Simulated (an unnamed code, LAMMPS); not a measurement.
# How settings change the result for liquid Al56Cu44 (at. %) at 1700 K (71 atoms), part 2 of 2

Aim: see how far forces, energy and pressure of liquid Al56Cu44 (at. %) at 1700 K (71 atoms) move when the settings change, and what each change costs. A setting counts as converged where the r.m.s. difference of forces stays under 1 % of the r.m.s. force.

unnamed code; Kohn-Sham DFT, PBE, PAW (set soft_2), plane waves.

The cell: 40 Al and 31 Cu. The starting topology of bonds comes from the classical model.

So far. Step 4 (Cutoff 300 eV): Forces differ from the reference by 20 meV/Å r.m.s., 2.4 % of their size, over a tolerance of 1 %; the energy by +136 meV/atom and the pressure by +0.45 GPa. The setting is coarser than the default on purpose.

### 5. Γ point alone

Γ alone is the cheapest sampling; it is sound only if the cell is large enough.

Input file input.yaml:

```yaml
crystal:
  lattice:
    - [10.67289, 0.0, 0.0]
    - [0.0, 10.67289, 0.0]
    - [0.0, 0.0, 10.67289]
  atoms:
    [... the 71 atom lines of step 3 ...]
kpoints:
  mp_grid: { grid: [1, 1, 1] }
hamiltonian:
  xc: pbe
scf:
  occupations: { method: methfessel_paxton, width: 0.15 }
output:
  forces: true
  stress: true
  populations: intrinsic
  dos:
    method: { smearing: { sigma: 0.08 } }
    de: 0.1
    projected: { site_lists: { Al: [Al], Cu: [Cu] } }
  eigenvalues: true
```

Launch:

```
$ dft run input.yaml --threads 4 --pin off --max-ram 8192MiB --backend cpu --events-out ev --progress --plain --runs-dir out
```

Numbers of over 12 decimals in the logs are rounded to 6 here.

Log:

```text
[...]
Crystal: 71 atoms, lattice volume = 1215.755 Å³
Basis set: ecut = 420 eV, 23847 PW (Γ), exchange–correlation on 144×144×144 points (8 copies of the dense FFT grid, shifted against one another)
Bands: 426, of which v1, the nominal top of the filled ones, is band 355 counted from 1 (354 counted from 0)
Symmetry: 1 space group operations
[...]
k-points: 1
[...]
SCF iter   1: F=—  HF=-226868.920834 eV  |F-HF|=—  |Δ(HF+E_count)|=         —  Δρ=5.39e-3  dr2=1.34e0  ethr=1.77e-3  ⟨swp⟩=6.0  Hψ=1694  notcnv=0  defer=2
[...]
SCF iter  13: F=-226868.726208 eV  HF=-226868.726208 eV  |F-HF|=5.68e-8  |Δ(HF+E_count)|=   5.60e-8  S|Δr|=    0.00e0  Δρ=1.72e-6  dr2=7.74e-8  ethr=1.41e-11  ⟨swp⟩=9.0  Hψ=2046  notcnv=0
SCF 1 converged in 13 iterations: F = -226868.726208 eV  dr2 = 7.74e-8
[...]
SCF converged after 13 iterations
[...]
Free energy (F): -226868.726208 eV
[...]
Internal energy: -226868.626461 eV  (E = F + TS)
E sigma→0 (E₀):  -226868.701271 eV
Entropy (-TS):   -0.099747 eV (-1.405 meV/atom)
Fermi energy:    8.374717 eV
[...]
--- Forces (eV/Å), atoms counted from 1 ---
  atom   1  Al     1.04666771    -2.05058589    -0.19523193
  atom   2  Al    -0.83675490     0.94357270    -0.93125284
  atom   3  Al     0.60157504    -0.76504223    -0.46694411
  atom   4  Al    -1.06553800     0.71795870    -0.76596771
  atom   5  Al    -1.66052539     1.72755332    -0.75597796
  atom   6  Al     0.71202301     0.47379576    -0.88641332
  atom   7  Al     0.62383471     1.17485101    -2.59550109
  atom   8  Al     1.34616186    -0.55755725    -0.10348708
  atom   9  Al     1.26461396    -2.48358343     1.58656804
  atom  10  Al     1.00705289    -0.20339051     0.61961639
  atom  11  Al     1.86464820    -0.64684906     1.66574695
  atom  12  Al    -0.03433549     1.61674781    -0.14647986
  atom  13  Al     0.31976323    -0.43053774     1.03230819
  atom  14  Al    -0.57931287    -0.60519138     1.56749395
[...]
atom  70  Cu    -0.62911024    -1.65395548    -1.44204985
  atom  71  Cu     0.14611710     0.14137531     0.25462870
  max |Σ_I F_I| component: 1.10e-4 eV/Å
--- Stress (GPa, compression-positive) ---
       -1.743978      -0.284297       0.491550
       -0.284297      -1.533478      -0.371884
        0.491549      -0.371884      -2.941768
  P = ⅓ Tr σ = -2.0731 GPa (-20.731 kbar)
--- Band table (eV) ---
[...]
--- intrinsic populations: 71 sites ---
  site symbol       q [e]
     0     Al      3.6145
     1     Al      3.3239
     2     Al      3.3621
[...]
70     Cu     18.5072
  spilling = -0.000000 (of n_electrons = 709.000000)
```

Elapsed: 30 s, on 4 threads of Arm Neoverse V1, shared host; peak memory 1.7 GiB; 1.9 min of CPU time.

Forces differ from the reference by 151 meV/Å r.m.s., 18 % of their size, far over a tolerance of 1 %; the energy by -93 meV/atom and the pressure by -0.53 GPa. The setting is coarser than the default on purpose.

### 6. Dispersion D3(BJ)+ATM

Semilocal functionals miss long-range dispersion, so a term for it is added. Such a term doesn't depend on the density, so the levels stay.

This step: Kohn-Sham DFT, PBE+D3(BJ) with three-body term, PAW (set soft_2), plane waves (unnamed code).

input.yaml, the sections that differ from step 5:

```yaml
kpoints:
  mp_grid: { grid: [2, 2, 2] }
hamiltonian:
  xc: pbe
  dispersion: d3bjatm
output:
  forces: true
  stress: true
  populations: true
  dos:
    method: { smearing: { sigma: 0.1 } }
    de: 0.1
    projected: { site_lists: { Al: [Al], Cu: [Cu] } }
  eigenvalues: true
# crystal, scf: as in step 5
```

Log:

```text
[...]
Crystal: 71 atoms, lattice volume = 1215.755 Å³
Basis set: ecut = 420 eV, 23847 PW (Γ), exchange–correlation on 144×144×144 points (8 copies of the dense FFT grid, shifted against one another)
Bands: 426, of which v1, the nominal top of the filled ones, is band 355 counted from 1 (354 counted from 0)
Symmetry: 1 space group operations
[...]
k-points: 8
[...]
SCF iter   1: F=—  HF=-226885.647420 eV  |F-HF|=—  |Δ(HF+E_count)|=         —  Δρ=2.75e-3  dr2=2.36e-1  ethr=1.77e-3  ⟨swp⟩=6.5  Hψ=13724  notcnv=0  defer=2
[...]
SCF iter  11: F=—  HF=-226885.635013 eV  |F-HF|=—  |Δ(HF+E_count)|=   1.40e-8  S|Δr|=    0.00e0  Δρ=1.92e-6  dr2=1.09e-7  ethr=7.83e-11  ⟨swp⟩=2.0  Hψ=4574  notcnv=0  defer=2
SCF iter  12: F=-226885.635013 eV  HF=-226885.635013 eV  |F-HF|=6.68e-8  |Δ(HF+E_count)|=   3.61e-9  S|Δr|=    0.00e0  Δρ=2.47e-6  dr2=5.96e-8  ethr=1.41e-11  ⟨swp⟩=9.0  Hψ=13692  notcnv=0
SCF 1 converged in 12 iterations: F = -226885.635013 eV  dr2 = 5.96e-8
[...]
SCF converged after 12 iterations
[...]
Free energy (F): -226885.635013 eV
[...]
Internal energy: -226885.621689 eV  (E = F + TS)
E sigma→0 (E₀):  -226885.631682 eV
Entropy (-TS):   -0.013324 eV (-0.188 meV/atom)
Fermi energy:    8.784979 eV
[...]
Σ components = -226885.635013   (vs F -226885.635013, Δ=0.00e0)
--- Forces (eV/Å), atoms counted from 1 ---
  atom   1  Al     1.10190344    -1.86407996    -0.08694316
  atom   2  Al    -0.34296772     0.84196306    -0.69411789
  atom   3  Al     0.52165535    -0.65984841    -0.33606969
  atom   4  Al    -0.76187289     0.66164668    -0.59357731
[...]
atom  71  Cu     0.24552028     0.19932322     0.21140742
  max |Σ_I F_I| component: 3.94e-5 eV/Å
--- Stress (GPa, compression-positive) ---
       -4.916220      -0.542580       0.581794
       -0.542580      -3.719412      -0.537917
        0.581794      -0.537917      -4.861438
  P = ⅓ Tr σ = -4.4990 GPa (-44.990 kbar)
--- Band table (eV; the first three rows and the last of 8) ---
[...]
--- Löwdin populations: 71 sites ---
  site symbol       q [e]
     0     Al      3.5025
     1     Al      3.2528
     2     Al      3.3351
[...]
70     Cu     18.4700
  spilling = 0.006228 (of n_electrons = 709.000000)
```

Run time: 4.7 min. Hardware: 4 threads; peak memory 6.3 GiB.

Forces differ from the reference by 8.7 meV/Å r.m.s., 1.0 % of their size; the pressure by -3.0 GPa.

### 7. Functional revPBE

This functional strengthens the gradient correction of exchange, which tends to weaken binding against PBE.

This step: Kohn-Sham DFT, revPBE, PAW (set soft_2), plane waves (unnamed code).

Edit input.yaml of step 6 so:

```diff
@@ -10,4 +10,3 @@
 hamiltonian:
-  xc: pbe
-  dispersion: d3bjatm
+  xc: revpbe
 scf:
```

Log:

```text
[...]
Crystal: 71 atoms, lattice volume = 1215.755 Å³
Basis set: ecut = 420 eV, 23847 PW (Γ), exchange–correlation on 144×144×144 points (8 copies of the dense FFT grid, shifted against one another)
Bands: 426, of which v1, the nominal top of the filled ones, is band 355 counted from 1 (354 counted from 0)
Symmetry: 1 space group operations
[...]
k-points: 8
[...]
SCF iter   1: F=—  HF=-227062.342237 eV  |F-HF|=—  |Δ(HF+E_count)|=         —  Δρ=4.79e-3  dr2=3.37e-1  ethr=1.77e-3  ⟨swp⟩=6.5  Hψ=13723  notcnv=0  defer=2
[...]
SCF iter  11: F=—  HF=-227062.314863 eV  |F-HF|=—  |Δ(HF+E_count)|=   5.97e-8  S|Δr|=    0.00e0  Δρ=3.71e-6  dr2=1.63e-7  ethr=5.77e-11  ⟨swp⟩=2.0  Hψ=5814  notcnv=0  defer=3
SCF iter  12: F=-227062.314863 eV  HF=-227062.314863 eV  |F-HF|=3.52e-8  |Δ(HF+E_count)|=   1.14e-8  S|Δr|=    0.00e0  Δρ=1.68e-6  dr2=4.76e-8  ethr=1.41e-11  ⟨swp⟩=9.9  Hψ=13858  notcnv=0
SCF 1 converged in 12 iterations: F = -227062.314863 eV  dr2 = 4.76e-8
[...]
SCF converged after 12 iterations
[...]
Free energy (F): -227062.314863 eV
[...]
Internal energy: -227062.302018 eV  (E = F + TS)
E sigma→0 (E₀):  -227062.311651 eV
Entropy (-TS):   -0.012845 eV (-0.181 meV/atom)
Fermi energy:    8.877021 eV
[...]
Σ components = -227062.314863   (vs F -227062.314863, Δ=0.00e0)
--- Forces (eV/Å), atoms counted from 1 ---
  atom   1  Al     1.12233036    -1.92489429    -0.04190498
  atom   2  Al    -0.29569084     0.85878402    -0.69183647
  atom   3  Al     0.55442036    -0.71267040    -0.34555006
  atom   4  Al    -0.78392127     0.71169008    -0.56147640
[...]
atom  71  Cu     0.22920122     0.15974405     0.26650411
  max |Σ_I F_I| component: 3.77e-5 eV/Å
--- Stress (GPa, compression-positive) ---
       -0.480023      -0.550595       0.604316
       -0.550595       0.864886      -0.573355
        0.604316      -0.573355      -0.381338
  P = ⅓ Tr σ = 0.0012 GPa (0.012 kbar)
--- Band table (eV; the first three rows and the last of 8) ---
[...]
--- Löwdin populations: 71 sites ---
  site symbol       q [e]
     0     Al      3.5066
     1     Al      3.2540
     2     Al      3.3365
[...]
70     Cu     18.4651
  spilling = 0.006303 (of n_electrons = 709.000000)
```

Run time: 4.4 min. Hardware: 4 threads; peak memory 6.2 GiB.

Forces differ from the reference by 38 meV/Å r.m.s., 4.5 % of their size; the pressure by +1.5 GPa.

### 8. Cost against change

Each row is set against the plane-wave reference (Kohn-Sham DFT, PBE, PAW (set soft_2), plane waves; r.m.s. force component 0.840 eV/Å). Energies are set beside the reference only for runs with its functional, potentials and electron count. The program adds a Pulay correction for the finite basis to its stress, so pressure follows the cutoff otherwise than in a code without one. Times are for 4 threads of Arm Neoverse V1, shared host. The reference's time includes ELF and grids, which some other runs skip.

```
                  run  Δ force, r.m.s. (meV/Å)  share of r.m.s. force (%)  Δ energy (meV/atom)  Δ pressure (GPa)  cycles     time  host memory (GiB)
            reference                        -                          -                    -                 -      12  5.1 min                6.2
        cutoff 300 eV                     19.9                       2.37                  136             0.452      12    3 min                6.1
        Γ point alone                      151                       17.9                -92.7            -0.526      13     30 s                1.7
dispersion D3(BJ)+ATM                     8.71                       1.04                    -             -2.95      12  4.7 min                6.3
    functional revPBE                     38.2                       4.55                    -              1.55      12  4.4 min                6.2
```

### 9. The reference in detail

The comparisons rest on this run, so its electronic structure is set out here.

Length of the force by element:

```
element  coordination  atoms  mean length of the force (eV/Å)  spread  least  most
     Al           all     40                             1.35   0.684  0.381  3.32
     Cu           all     31                             1.11   0.816  0.262  3.56
```

States in the cell by windows of 1 eV, zero at the Fermi level; the larger projections on atomic orbitals stand beside the total:

```
from (eV)  to (eV)  total   Cu d  Al p  Al s  Cu s
      -14      -10    0.0    0.0   0.0   0.0   0.0
      -10       -9    4.7    0.0   1.0   2.3   1.3
       -9       -8    9.9    0.2   3.5   4.3   2.0
       -8       -7   10.8    0.4   4.4   4.1   1.9
       -7       -6   16.9    1.3   7.3   5.8   2.4
       -6       -5   21.5    4.7   8.4   5.7   2.5
       -5       -4   54.9   34.7  11.7   4.9   3.4
       -4       -3  144.9  125.7  13.1   2.9   2.5
       -3       -2  134.3  117.2  11.3   3.1   2.0
       -2       -1   33.9   13.5  13.2   3.9   2.4
       -1        0   28.7    4.6  15.2   4.6   2.7
        0        1   26.8    2.4  13.9   4.9   3.2
        1        2   28.1    1.5  14.5   4.9   3.6
        2        3   29.8    1.1  14.8   4.8   3.9
```

The curve was stored every 0.100 eV, coarse against its broadening of 0.08 eV, so these counts are rough.

The stored curve holds about 460 of the 709 electrons; the rest, give or take the few that broadening carries across the Fermi level, lie in deeper levels below its range.

The levels nearest the highest filled one (over half full), pooled over k-points and spins:

```csv
level less the highest filled one (eV),occupation
-0.0455,1.51
-0.04,1.45
-0.0395,1.45
-0.0394,1.45
-0.0284,1.33
0,1.02
0.0136,0.869
0.0145,0.859
0.0159,0.844
0.02,0.798
0.0459,0.527
0.0489,0.498
```

Electrostatic potential energy in the ac plane at fractional y = 0.698, with atoms of Al and Cu within 0.2 Å of it. With pseudopotentials it is smooth inside the atoms' cores, unlike the true potential.

Ten even steps from '0' (-42 eV) to '9' (12 eV), each cell a mean:
```
998889976666799999999999888899
999999987677999989999999877899
998899999999999767899999877899
986678999999999755899988888999
866667998778999878999877789999
866667873115899999998666689999
987778861003899999998766789999
999999973015899999999887899999
999999998778998878999999999999
899975689999877778899999999987
489720148998767888999999998521
068500038999878999998789997200
279741269999999999962137998400
799988899999999999840005999865
999999999999876789851026888889
999999999998667678987678877789
999998767897678668999999876789
999997313798666679999999887899
999997312699877889999999878899
999998656899999889999997313799
986568999999998878999995000599
840016898778998878999996212699
830005876666899888999999767999
963237876876799999999999999999
```
Columns run along a (10.7 Å; values clipped at the 3rd and 97th percentile), rows up along c (10.7 Å). Atoms in or near the plane, at fractional coordinates: Al at (0.47, 0.31), Al at (0.32, 0.01), Cu at (0.18, 0.52), Cu at (0.32, 0.72), Cu at (0.10, 0.07), Cu at (0.96, 0.50), Cu at (0.70, 0.42).

Valence density in the ac plane at fractional y = 0.698, with atoms of Al and Cu within 0.2 Å of it. It is the smooth field of the valence electrons, not physical close to the nuclei.

Ten steps, logarithmic in the rise over the least value, from '0' (0 e/Å³) to '9' (45 e/Å³), each cell a mean:
```
000100000000000000000000000000
000000000000000000000000000000
000000000000000121100000000000
000000000000000122100000000000
000000001110000111000000000000
000000014763000000000000000000
000000026984100000000000000000
000000014763100000000000000000
000000001111000000000000000000
000012210000111100000000000011
310258731001121100000000000256
621269841000111000001110001599
520136520000000000025641001478
100001100000000000138973000122
000000000000000000026752000000
000000000000000000001211000000
000000121000000000000000000000
000001454200000000000000000000
000001464200000000000000111100
000001232100000000000001454100
012321000000000000000003686300
037862100000000000000002565200
148973100000000000000000121000
024541000000000000000000000000
```
Columns run along a (10.7 Å), rows up along c (10.7 Å). Atoms in or near the plane, at fractional coordinates: Al at (0.47, 0.31), Al at (0.32, 0.01), Cu at (0.18, 0.52), Cu at (0.32, 0.72), Cu at (0.10, 0.07), Cu at (0.96, 0.50), Cu at (0.70, 0.42).

Within 0.4 eV of the Fermi level the largest share is Al p (56 % of the projected weight).

### 10. Distances and neighbours

Bonds and neighbours are counted at the geometry of the runs.

Density 4.16 g/cm³, 17.12 Å³ an atom.

g(r), total and by pair (bins of 0.1 Å):

```
r (Å)  total  Al-Al  Al-Cu  Cu-Cu
 1.95   0.00   0.00   0.00   0.00
 2.05   0.18   0.00   0.36   0.00
 2.15   0.08   0.00   0.17   0.00
 2.25   0.60   0.00   0.77   1.17
 2.35   1.31   0.65   1.68   1.47
 2.45   1.54   0.40   1.81   2.71
 2.55   2.36   2.23   2.41   2.45
 2.65   2.30   2.06   2.91   1.14
 2.75   2.48   3.03   2.47   1.58
 2.85   1.28   1.49   1.25   1.00
 2.95   1.41   1.53   0.99   2.31
 3.05   1.53   2.07   1.17   1.53
 3.15   0.97   0.85   1.19   0.61
 3.25   0.80   1.14   0.74   0.38
 3.35   0.92   0.86   0.97   0.91
 3.45   0.84   0.81   0.92   0.68
 3.55   0.70   0.48   0.92   0.48
 3.65   0.64   0.37   0.88   0.45
 3.75   0.57   0.34   0.78   0.43
 3.85   0.75   0.90   0.52   1.08
 3.95   0.67   0.70   0.70   0.52
 4.05   0.77   0.82   0.85   0.49
 4.15   0.89   0.70   0.86   1.29
 4.25   1.00   1.07   0.95   1.01
 4.35   0.89   0.83   0.70   1.49
 4.45   0.93   1.16   0.75   1.02
 4.55   1.11   1.23   1.09   0.97
 4.65   0.98   0.67   1.19   0.93
 4.75   1.16   1.18   1.25   0.89
 4.85   1.24   1.29   1.30   1.03
 4.95   1.10   0.94   1.08   1.40
 5.05   1.20   1.09   1.41   0.87
 5.15   1.16   1.37   1.06   1.07
 5.25   1.11   1.05   1.02   1.46
```

Neighbours by pair of elements; one cutoff, the widest of the pairs' first minima of g(r), serves all pairs of this metal:

```
pair A-B  cutoff (Å)  bonds  mean length (Å)  spread (Å)  shortest (Å)  B about A  A about B
   Al-Al        3.27     98             2.84       0.226          2.31        4.9        4.9
   Al-Cu        3.27    167             2.74       0.281          2.07       4.17       5.39
   Cu-Cu        3.27     58             2.73       0.269          2.30       3.74       3.74
```

The cutoff for Al-Al falls short of the minimum of g(r), so counts run low and odd coordinations can be artefacts.

How many atoms have how many bonded neighbours:

```
element  mean  6  7   8   9  10  11  12
     Al  9.07  1  1  11  14   8   4   1
     Cu  9.13  0  2   8   9   9   2   1
```

Bond length by coordination (bonds to H left out):

| element | coordination | atoms | mean bond length (Å) |
| --- | --- | --- | --- |
| Al | 6 | 1 | 2.74 |
| Al | 7 | 1 | 2.80 |
| Al | 8 | 11 | 2.77 |
| Al | 9 | 14 | 2.81 |
| Al | 10 | 8 | 2.79 |
| Al | 11 | 4 | 2.83 |
| Al | 12 | 1 | 2.80 |
| Cu | 7 | 2 | 2.69 |
| Cu | 8 | 8 | 2.71 |
| Cu | 9 | 9 | 2.74 |
| Cu | 10 | 9 | 2.75 |
| Cu | 11 | 2 | 2.78 |
| Cu | 12 | 1 | 2.76 |

A closer look about Cu62, which bears the longest force: 12 atoms, nearest first, numbered in the order of the input, with positions taken from that point.

```csv
atom,x,y,z,distance (Å),bonds,Fx,Fy,Fz (eV/Å)
Cu62,0.00,0.00,0.00,0.00,10,1.97,-2.69,1.26
Al39,-1.36,1.41,-0.67,2.07,8,-2.66,1.67,-1.10
Cu49,0.95,1.75,-1.39,2.43,12,-0.09,0.57,0.56
Cu44,-0.50,-2.46,-0.19,2.52,9,1.83,-0.39,-0.42
Cu71,-0.42,-0.48,2.48,2.56,7,0.25,0.20,0.22
Al30,1.00,1.74,1.67,2.62,10,0.18,-0.05,-0.86
Al12,-2.31,-1.32,0.74,2.76,9,-0.17,1.75,-0.12
Cu57,2.76,0.29,-0.32,2.79,9,-0.08,-0.31,-0.11
Al15,-0.67,-0.62,-2.88,3.02,8,-0.09,1.01,0.22
Al2,1.28,-2.15,1.74,3.05,9,-0.33,0.85,-0.68
Al37,1.81,-1.40,-2.32,3.26,9,-0.64,1.11,-1.10
Cu51,-1.32,1.94,2.30,3.29,11,-0.63,-0.42,0.01
```

The column of bonds counts only the pairs Al-Al within 3.27 Å, Al-Cu within 3.27 Å, Cu-Cu within 3.27 Å; other neighbours, such as metal atoms beside each other in a compound, aren't counted, and periodic images can show an atom twice.

### 11. Results

```json
{
 "free energy per atom": "-3195.2415 eV/atom",
 "pressure": "-1.547 GPa",
 "r.m.s. force component": "0.8398 eV/Å",
 "wall time of the 5 DFT runs": "18 min"
}
```

What this shows: No finished run tests a higher cutoff or a denser k-mesh on its own, so convergence there is open, and in a cell without a clear gap sampling can be the largest error. Of the numerical variants, cutoff 300 eV (2.4 %) and Γ point alone (18 %) lie over 1 %. Among the changes of functional, dispersion, potentials or spin set against this reference, functional revPBE moves the forces most, by 38 meV/Å r.m.s. (4.5 %).

27 levels are partly filled, by over 2 % (on the run's k-points), as in a metal.

Caveats: The force components of 0.84 eV/Å r.m.s. come partly from thermal motion and partly from the difference between the classical potential and DFT. The pressure of -1.5 GPa is that of one thermal frame, in which the classical model's bond lengths enter as well as the volume, without the kinetic term.

[Logs are printed without paths, hosts, clocks, repeated set-up lines and the standing remarks that a program may print on its own settings, such as how far it seeks lower states.]

[Hosts, paths, dates, database ids (printed as entryN), source tags and the programs' standing remarks are cut or masked in the printed files.]
